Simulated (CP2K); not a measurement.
## NEXAFS of urea monohydrate from linear-response TDDFT

Wanted: line positions and strengths at the N K and O K edges of urea monohydrate.

Main program and level: CP2K 2026.2; linear-response TDDFT with core-valence separation, all-electron GAPW.

**1. Starting point**

Bond lengths: N1–C2 1.349 Å, C2–N3 1.350 Å, C2–O4 1.222 Å, N1–H6 1.010 Å, N1–H7 1.012 Å, N3–H8 1.010 Å, N3–H9 1.022 Å, O5–H10 0.983 Å, O5–H11 0.970 Å. Angles: N1–C2–N3 113.1°, N1–C2–O4 123.7°, N3–C2–O4 123.2°, C2–N1–H6 115.5°, C2–N1–H7 113.4°, H6–N1–H7 114.4°, C2–N3–H8 115.8°, C2–N3–H9 113.1°, H8–N3–H9 113.1°, H10–O5–H11 101.7°.

**2. Relaxing the start structure**

The start structure is a rough guess, built from the bonding pattern.

run.inp reads:

```
&GLOBAL
  PROJECT mol
  RUN_TYPE GEO_OPT
  PRINT_LEVEL LOW
  PREFERRED_DIAG_LIBRARY SCALAPACK
&END GLOBAL
&MOTION
  &GEO_OPT
    OPTIMIZER BFGS
    MAX_ITER 160
    MAX_FORCE 1.0E-3
    RMS_FORCE 6.0E-4
    MAX_DR 2.0E-2
    RMS_DR 1.0E-2
  &END GEO_OPT
&END MOTION
&FORCE_EVAL
  &DFT
    BASIS_SET_FILE_NAME BASIS_MOLOPT_UZH
    POTENTIAL_FILE_NAME POTENTIAL_UZH
    CHARGE 0
    &MGRID
      CUTOFF 320
      REL_CUTOFF 40
    &END MGRID
    &SCF
      EPS_SCF 1.0E-6
      MAX_SCF 60
    &END SCF
    &XC
      &XC_FUNCTIONAL PBE
      &END XC_FUNCTIONAL
    &END XC
  &END DFT
  &SUBSYS
    &CELL
      ABC 12 12 12
      PERIODIC XYZ
    &END CELL
    &TOPOLOGY
      &CENTER_COORDINATES
      &END CENTER_COORDINATES
    &END TOPOLOGY
    &COORD
      N     0.449100    1.072000    1.686800
      C     0.144400    0.493500    0.506700
      N     0.669000   -0.743000    0.371300
      O    -0.536300    1.029300   -0.355000
      O    -0.924100   -1.087000   -2.099300
      H     1.373500    0.873100    2.042400
      H     0.181600    2.047100    1.737200
      H     0.661500   -1.317100    1.201800
      H     0.329100   -1.233900   -0.457700
      H    -0.979600   -0.196900   -1.685300
      H    -1.368000   -0.937200   -2.948800
    &END COORD
    &KIND N
      BASIS_SET TZV2P-MOLOPT-PBE-GTH-q5
      POTENTIAL GTH-PBE-q5
    &END KIND
    &KIND C
      BASIS_SET TZV2P-MOLOPT-PBE-GTH-q4
      POTENTIAL GTH-PBE-q4
    &END KIND
    &KIND O
      BASIS_SET TZV2P-MOLOPT-PBE-GTH-q6
      POTENTIAL GTH-PBE-q6
    &END KIND
    &KIND H
      BASIS_SET TZV2P-MOLOPT-PBE-GTH-q1
      POTENTIAL GTH-PBE-q1
    &END KIND
  &END SUBSYS
&END FORCE_EVAL
```

Started as:

```
> OMP_NUM_THREADS=2 cp2k.psmp -i run.inp -o run.out
```

Numbers of over 12 decimals in the logs are rounded to 6 here.

The program printed:

```text
 [... set-up and first SCF ...]
    14 DIIS/Diag.  0.11E-05    1.1     0.00000056       -61.2502333533 -2.47E-11
  *** SCF run converged in    14 steps ***
  Electronic density on regular grids:        -31.9999999761        0.0000000239
  Core density on regular grids:               31.9999999986       -0.0000000014
  Total charge density on r-space grids:        0.0000000225
  Total charge density g-space grids:           0.0000000225
  Overlap energy of the core charge distribution:               8.70089e-07
[...]
Total charge density on r-space grids:        0.0000000672
  Total charge density g-space grids:           0.0000000672
  Overlap energy of the core charge distribution:               6.13775e-07
  Self energy of the core charge distribution:               -154.547893
  Core Hamiltonian energy:                                     45.729644
  Hartree energy:                                              63.580504
  Exchange-correlation energy:                                -16.018501
  Total energy:                                               -61.256245
 ENERGY| Total FORCE_EVAL ( QS ) energy [hartree]            -61.256245
```

Elapsed: 3.9 min, on 2 threads of Arm Neoverse V1, shared host; peak memory 1 GiB.

The optimisation converged. Bond lengths (Å): N1–C2 1.384, C2–N3 1.375, C2–O4 1.245, N–H 1.014 to 1.021, O–H 0.969 to 0.992.

**3. N K edge, PBEh(45%), aug-cc-pVDZ**

These atoms are excited: N1 (bonded to C and 2 H) and N3 (bonded to C and 2 H, gives 1 H bond).

run.inp reads:

```
&GLOBAL
  PROJECT mol
  RUN_TYPE ENERGY
  PRINT_LEVEL LOW
  PREFERRED_DIAG_LIBRARY SCALAPACK
&END GLOBAL
&FORCE_EVAL
  &DFT
    BASIS_SET_FILE_NAME EMSL_BASIS_SETS
    POTENTIAL_FILE_NAME POTENTIAL
    AUTO_BASIS RI_XAS MEDIUM
    CHARGE 0
    &MGRID
      CUTOFF 300
      REL_CUTOFF 50
      NGRIDS 5
    &END MGRID
    &QS
      METHOD GAPW
    &END QS
    &POISSON
      PERIODIC NONE
      PSOLVER WAVELET
    &END POISSON
    &SCF
      SCF_GUESS ATOMIC
      EPS_SCF 1.0E-07
      MAX_SCF 60
    &END SCF
    &XC
      &XC_FUNCTIONAL
        &HYB_GGA_XC_PBEH
          _BETA 0.45
        &END HYB_GGA_XC_PBEH
      &END XC_FUNCTIONAL
      &HF
        FRACTION 0.45
        &MEMORY
          MAX_MEMORY 4800
        &END MEMORY
      &END HF
    &END XC
    &XAS_TDP
      &DONOR_STATES
        DEFINE_EXCITED BY_INDEX
        ATOM_LIST 1 3
        STATE_TYPES 1s 1s
        N_SEARCH 5
        LOCALIZE
      &END DONOR_STATES
      TAMM_DANCOFF T
      N_EXCITED 24
      GRID N 150 200
      &KERNEL
        RI_REGION 3
        &XC_FUNCTIONAL
          &HYB_GGA_XC_PBEH
            _BETA 0.45
          &END HYB_GGA_XC_PBEH
        &END XC_FUNCTIONAL
        &EXACT_EXCHANGE
          FRACTION 0.45
        &END EXACT_EXCHANGE
      &END KERNEL
    &END XAS_TDP
    &LOCALIZE
    &END LOCALIZE
  &END DFT
  &SUBSYS
    &CELL
      ABC 14 14 14
      PERIODIC NONE
    &END CELL
    &TOPOLOGY
      &CENTER_COORDINATES
      &END CENTER_COORDINATES
    &END TOPOLOGY
    &COORD
      N     0.393118    1.132669    1.677351
      C     0.115941    0.489651    0.483497
      N     0.662560   -0.763597    0.340465
      O    -0.591726    1.027499   -0.387572
      O    -0.944800   -1.106902   -2.069796
      H     1.240161    0.888832    2.181680
      H     0.166935    2.121936    1.670313
      H     0.898114   -1.286202    1.176949
      H     0.303304   -1.304435   -0.447242
      H    -0.964306   -0.206173   -1.653988
      H    -1.279302   -0.993278   -2.971657
    &END COORD
    &KIND N
      BASIS_SET aug-cc-pVDZ
      POTENTIAL ALL
    &END KIND
    &KIND C
      BASIS_SET aug-cc-pVDZ
      POTENTIAL ALL
    &END KIND
    &KIND O
      BASIS_SET aug-cc-pVDZ
      POTENTIAL ALL
    &END KIND
    &KIND H
      BASIS_SET aug-cc-pVDZ
      POTENTIAL ALL
    &END KIND
  &END SUBSYS
&END FORCE_EVAL
```

The program printed:

```text
[banner, memory and clock lines left out]
 [... set-up lines ...]
 [... banner ...]
 TOTAL NUMBERS AND MAXIMUM NUMBERS
  Total number of            - Atomic kinds:                                   4
                             - Atoms:                                         11
                             - Shell sets:                                    70
                             - Shells:                                        75
                             - Primitive Cartesian functions:                127
                             - Cartesian basis functions:                    179
                             - Spherical basis functions:                    169
  Maximum angular momentum of the orbital basis functions:                     2
 SCF PARAMETERS         Density guess:                                    ATOMIC
                        max_scf:                                              60
                        max_scf_history:                                       0
                        max_diis:                                              4
                        eps_scf:                                        1.00E-07
                        eps_scf_history:                                0.00E+00
                        eps_diis:                                       1.00E-01
                        eps_eigval:                                     1.00E-05
                        level_shift [a.u.]:                             0.000000
                        Mixing method:                           DIRECT_P_MIXING
                        No outer SCF
 Extrapolation method: initial_guess
 Number of electrons:                                                         42
 Number of occupied orbitals:                                                 21
 Number of molecular orbitals:                                                21
 Number of orbital functions:                                                169
 Number of independent orbital functions:                                    169
 SCF WAVEFUNCTION OPTIMIZATION
  Step     Update method      Time    Convergence         Total energy    Change
     1 P_Mix/Diag. 0.40E+00   13.2     0.40872493      -302.3767551799 -3.02E+02
     2 P_Mix/Diag. 0.40E+00    3.5     0.24810757      -301.8444547893  5.32E-01
     3 P_Mix/Diag. 0.40E+00    3.5     0.15239692      -301.6220934156  2.22E-01
     4 P_Mix/Diag. 0.40E+00    3.4     0.09404833      -301.5281720801  9.39E-02
     5 DIIS/Diag.  0.50E-02    3.4     0.07333626      -301.4865937439  4.16E-02
     6 DIIS/Diag.  0.18E-02    3.3     0.00200192      -301.4462204561  4.04E-02
     7 DIIS/Diag.  0.69E-03    3.3     0.00052864      -301.4462376451 -1.72E-05
     8 DIIS/Diag.  0.89E-03    3.3     0.00064949      -301.4462379419 -2.97E-07
     9 DIIS/Diag.  0.26E-03    3.4     0.00010477      -301.4462398343 -1.89E-06
    10 DIIS/Diag.  0.14E-03    3.5     0.00006937      -301.4462398962 -6.19E-08
    11 DIIS/Diag.  0.65E-04    3.6     0.00001756      -301.4462399054 -9.25E-09
    12 DIIS/Diag.  0.11E-04    3.4     0.00000610      -301.4462399068 -1.38E-09
    13 DIIS/Diag.  0.61E-05    3.3     0.00000277      -301.4462399070 -2.13E-10
    14 DIIS/Diag.  0.25E-05    3.3     0.00000113      -301.4462399070 -2.82E-11
    15 DIIS/Diag.  0.17E-05    3.3     0.00000071      -301.4462399071 -7.28E-12
    16 DIIS/Diag.  0.71E-06    3.3     0.00000027      -301.4462399071 -1.36E-12
    17 DIIS/Diag.  0.33E-06    3.3     0.00000009      -301.4462399071 -5.68E-14
  *** SCF run converged in    17 steps ***
  Electronic density on regular grids:        -32.6452055928        9.3547944072
  Core density on regular grids:               42.0000000000       -0.0000000000
  Hard and soft densities (Lebedev):         -180.0485503415     -170.6937553430
  Total Rho_soft + Rho1_hard - Rho1_soft      -42.0000005913
  Total charge density (r-space):              -0.0000005913
  Total Rho_soft + Rho0_soft (g-space):        -0.0000006693
  Overlap energy of the core charge distribution:               1.81333e-06
  Self energy of the core charge distribution:               -278.994984
  Core Hamiltonian energy:                                    -31.961859
  Hartree energy:                                              90.012533
  Exchange-correlation energy:                                 -9.688364
  Hartree-Fock Exchange energy:                               -16.639113
  GAPW| Exc from hard and soft atomic rho1:                   -12.028648
  GAPW| local Eh = 1 center integrals:                        -42.145806
  Total energy:                                              -301.446240
  !===========================================================================!
  !                              XAS TDP                                      !
  !    Starting TDDFPT driven X-rays absorption spectroscopy calculations     !
  !===========================================================================!
  # Create and initialize the XAS_TDP environment
 LOCALIZE| The spread relative to a set of orbitals is computed
 LOCALIZE| Orbitals to be localized: Those with index between          1 and        5
 LOCALIZE| Spread defined by the Berry phase operator
 LOCALIZE| Optimal unitary transformation generated by Jacobi algorithm
  XAS_TDP| Reference calculation: Restricted Closed-Shell Kohn-Sham
  XAS_TDP| Tamm-Dancoff Approximation (TDA): On
  XAS_TDP| Transition Dipole Representation: VELOCITY
  XAS_TDP| EPS_PGF_XAS: 1.0E-05 (= EPS_PGF_ORB)
  XAS_TDP| EPS_FILTER: 1.0E-10
  XAS_TDP| Radial Grid(s) Info: Kind,  na,  nr
                                   N, 150, 200
  XAS_TDP| RI Region's Radius:  3.00 Ang
  XAS_TDP| XC Kernel Functional(s) used for the kernel:
 [... set-up lines ...]
  XAS_TDP| Exact Exchange Kernel: Yes
  EXACT_EXCHANGE| Scale: 0.450
  EXACT_EXCHANGE| Potential : Coulomb
  EXACT_EXCHANGE| EPS_SCREENING: 1.0E-08
  XAS_TDP| Overlap matrix occupation:  1.00
  # Localizing core orbitals for better identification
    Spread Functional     sum_in -w_i ln(|z_in|^2)    sum_in w_i(1-|z_in|^2)
                          sum_in w_i(1-|z_in|^2)/n
    Initial Spread (Berry) :                 0.3472087731        0.3469695425
                                             0.0693939085
    Localization by iterative Jacobi rotation
    Localization  for spin   1 converged in      1 iterations
    Spread Functional     sum_in -w_i ln(|z_in|^2)    sum_in w_i(1-|z_in|^2)
                          sum_in w_i(1-|z_in|^2)/n
    Total Spread (Berry) :                   0.3471566950        0.3469175300
                                             0.0693835060
  # Diagonalize localized MOs wrt the KS matrix in the subspace of each excited
    atom for better donor state identification.
  # Assign the relevant subset of the    5  lowest energy MOs to excited atoms
                    Associated    Associated        Distance to   MO spread (Ang^2)
  Spin  MO index    atom index     atom kind    MO center (Ang)   -w_i ln(|z_ij|^2)
     1         3             1             N          8.398E-05           1.986E-02
     1         4             3             N          7.553E-05           1.986E-02
  # Integrating the xc kernel on the atomic grids ...
      Excited atom, natoms in RI_REGION:
                 1                    7
                 3                    9
  # Computing the RI 3-center Coulomb integrals ...
  # Computing the RI 3-center Exchange integrals for batch    1(/   1) of 2 atoms of kind: N
  # Start of calculations for donor state of type 1s for atom   1 of kind N
    The following localized MO(s) have been associated with the donor state(s)
    based on the overlap with the components of a minimal STO basis:
                                             Spin   MO index     overlap(sum)
                                                1          3          0.99354
    The next best overlap for spin 1 is 0.00000 for MO with index    1
    Mulliken population analysis retricted to the associated MO(s) yields:
                                                  Spin  MO index     charge
                                                     1         3      0.993
    Calculations done:
    First singlet XAS excitation energy (eV):                398.225849
  # Start of calculations for donor state of type 1s for atom   3 of kind N
    The following localized MO(s) have been associated with the donor state(s)
    based on the overlap with the components of a minimal STO basis:
                                             Spin   MO index     overlap(sum)
                                                1          4          0.99443
    The next best overlap for spin 1 is 0.00000 for MO with index    1
    Mulliken population analysis retricted to the associated MO(s) yields:
                                                  Spin  MO index     charge
                                                     1         4      0.994
    Calculations done:
    First singlet XAS excitation energy (eV):                398.208654
  !===========================================================================!
  !     End of TDDFPT driven X-rays absorption spectroscopy calculations      !
  !===========================================================================!
 ENERGY| Total FORCE_EVAL ( QS ) energy [hartree]           -301.446240
```

Elapsed: 78 s, on 2 threads; peak memory 2 GiB; 2.2 min of CPU time.

169 basis functions. The leading line of an atom is its first one with 35 % of the strongest within 2.5 eV of its lowest line over the strength cut. The first lines with a strength over 0.0015, states within 0.01 eV together:

| atom | energy (eV) | states | strength, one atom |
| --- | --- | --- | --- |
| N1 (bonded to C and 2 H) | 398.23 | 1 | 0.0088 |
|  | 398.83 | 1 | 0.0132 |
|  | 399.26 | 1 | 0.0253 |
|  | 400.17 | 1 | 0.0061 |
|  | 400.72 | 1 | 0.0059 |
|  | 400.93 | 1 | 0.0054 |
|  | 401.22 | 1 | 0.0053 |
| N3 (bonded to C and 2 H, gives 1 H bond) | 398.21 | 1 | 0.0108 |
|  | 398.53 | 1 | 0.0143 |
|  | 399.80 | 1 | 0.0089 |
|  | 399.83 | 1 | 0.0104 |
|  | 400.53 | 1 | 0.0067 |
|  | 400.70 | 1 | 0.0015 |
|  | 401.00 | 1 | 0.0063 |

On this uncorrected scale the thresholds (GW2X ionisation energy less its shift, from the run below) lie at N1 401.3 and N3 401.1 eV; lines above them are discretised continuum.

Broadened with Gaussians of full width 0.5 eV, alike atoms added (oscillator strength per eV; rows of zeros left out):

| E (eV) | sum | N1 | N3 |
| --- | --- | --- | --- |
| 397.75 | 0.003 | 0.001 | 0.002 |
| 398.00 | 0.023 | 0.009 | 0.014 |
| 398.25 | 0.048 | 0.017 | 0.031 |
| 398.50 | 0.049 | 0.015 | 0.034 |
| 398.75 | 0.043 | 0.026 | 0.017 |
| 399.00 | 0.043 | 0.041 | 0.002 |
| 399.25 | 0.052 | 0.051 | 0.001 |
| 399.50 | 0.038 | 0.026 | 0.012 |
| 399.75 | 0.039 | 0.005 | 0.034 |
| 400.00 | 0.034 | 0.009 | 0.025 |
| 400.25 | 0.022 | 0.012 | 0.010 |
| 400.50 | 0.026 | 0.011 | 0.015 |
| 400.75 | 0.035 | 0.019 | 0.016 |
| 401.00 | 0.039 | 0.022 | 0.016 |
| 401.25 | 0.041 | 0.023 | 0.018 |
| 401.50 | 0.035 | 0.016 | 0.020 |
| 401.75 | 0.026 | 0.008 | 0.018 |
| 402.00 | 0.044 | 0.017 | 0.027 |
| 402.25 | 0.057 | 0.025 | 0.032 |
| 402.50 | 0.042 | 0.017 | 0.025 |
| 402.75 | 0.016 | 0.006 | 0.010 |
| 403.00 | 0.007 | 0.004 | 0.004 |
| 403.25 | 0.011 | 0.008 | 0.003 |
| 403.50 | 0.015 | 0.009 | 0.006 |
| 403.75 | 0.018 | 0.011 | 0.008 |
| 404.00 | 0.023 | 0.018 | 0.005 |
| 404.25 | 0.020 | 0.016 | 0.004 |
| 404.50 | 0.032 | 0.012 | 0.020 |
| 404.75 | 0.050 | 0.010 | 0.040 |
| 405.00 | 0.036 | 0.013 | 0.022 |
| 405.25 | 0.018 | 0.012 | 0.006 |

**4. GW2X correction, N K edge**

Changed: GW2X switched on. The orbitals of the earlier run with this functional and basis are copied in, so most of the SCF is skipped.

Changes to run.inp since step 3:

```diff
@@ -25,3 +25,3 @@
     &SCF
-      SCF_GUESS ATOMIC
+      SCF_GUESS RESTART
       EPS_SCF 1.0E-07
@@ -64,2 +64,4 @@
       &END KERNEL
+      &GW2X
+      &END GW2X
     &END XAS_TDP
```

The program printed:

```text
 [... SCF ...]
 Total energy:                                              -301.446240
 [...]
  # Start of calculations for donor state of type 1s for atom   1 of kind N
    The following localized MO(s) have been associated with the donor state(s)
    based on the overlap with the components of a minimal STO basis:
                                             Spin   MO index     overlap(sum)
                                                1          3          0.99354
    The next best overlap for spin 1 is 0.00000 for MO with index    1
    Mulliken population analysis retricted to the associated MO(s) yields:
                                                  Spin  MO index     charge
                                                     1         3      0.993
    - GW2X correction for donor MO with spin  1 and MO index    3:
                             iteration                convergence (eV)
                                     1                       14.353745
                                     2                        2.708420
                                     3                        0.038963
                                     4                        0.000007
      Final GW2X shift for this donor MO (eV):   5.666680
    Calculations done:
    First singlet XAS excitation energy (eV):                403.892528
    Ionization potentials for XPS (GW2X):                    406.925316
  # Start of calculations for donor state of type 1s for atom   3 of kind N
    The following localized MO(s) have been associated with the donor state(s)
    based on the overlap with the components of a minimal STO basis:
                                             Spin   MO index     overlap(sum)
                                                1          4          0.99443
    The next best overlap for spin 1 is 0.00000 for MO with index    1
    Mulliken population analysis retricted to the associated MO(s) yields:
                                                  Spin  MO index     charge
                                                     1         4      0.994
    - GW2X correction for donor MO with spin  1 and MO index    4:
                             iteration                convergence (eV)
                                     1                       14.389771
                                     2                        2.753621
                                     3                        0.040445
                                     4                        0.000008
      Final GW2X shift for this donor MO (eV):   5.583493
    Calculations done:
    First singlet XAS excitation energy (eV):                403.792146
    Ionization potentials for XPS (GW2X):                    406.638438
  !===========================================================================!
  !     End of TDDFPT driven X-rays absorption spectroscopy calculations      !
  !===========================================================================!
 ENERGY| Total FORCE_EVAL ( QS ) energy [hartree]           -300.065922
```

It took 25 s on 2 threads; peak memory 2 GiB; 42 s of CPU time.

The closing ENERGY line (-300.066 Ha) differs from the SCF total energy (-301.446 Ha); it is printed after the GW2X step and isn't used here.

Against PBEh(45%) in aug-cc-pVDZ, the leading lines move by +5.67 eV (N1, to 404.50) and +5.58 eV (N3, to 403.79).

| atom | GW2X shift (eV) | core ionisation energy (eV) | leading line (eV) | term value (eV) |
| --- | --- | --- | --- | --- |
| N1 | 5.67 | 406.93 | 404.50 | 2.43 |
| N3 | 5.58 | 406.64 | 403.79 | 2.85 |

(Continued in part 2 of 3.)

[Banner, clock and machine lines of the logs are left out without a mark of their own.]

[Logs are printed without paths, hosts, clocks, repeated set-up lines and the standing remarks that a program may print on its own settings, such as how far it seeks lower states.]

[Hosts, paths, dates, database ids (printed as entryN), source tags and the programs' standing remarks are cut or masked in the printed files.]
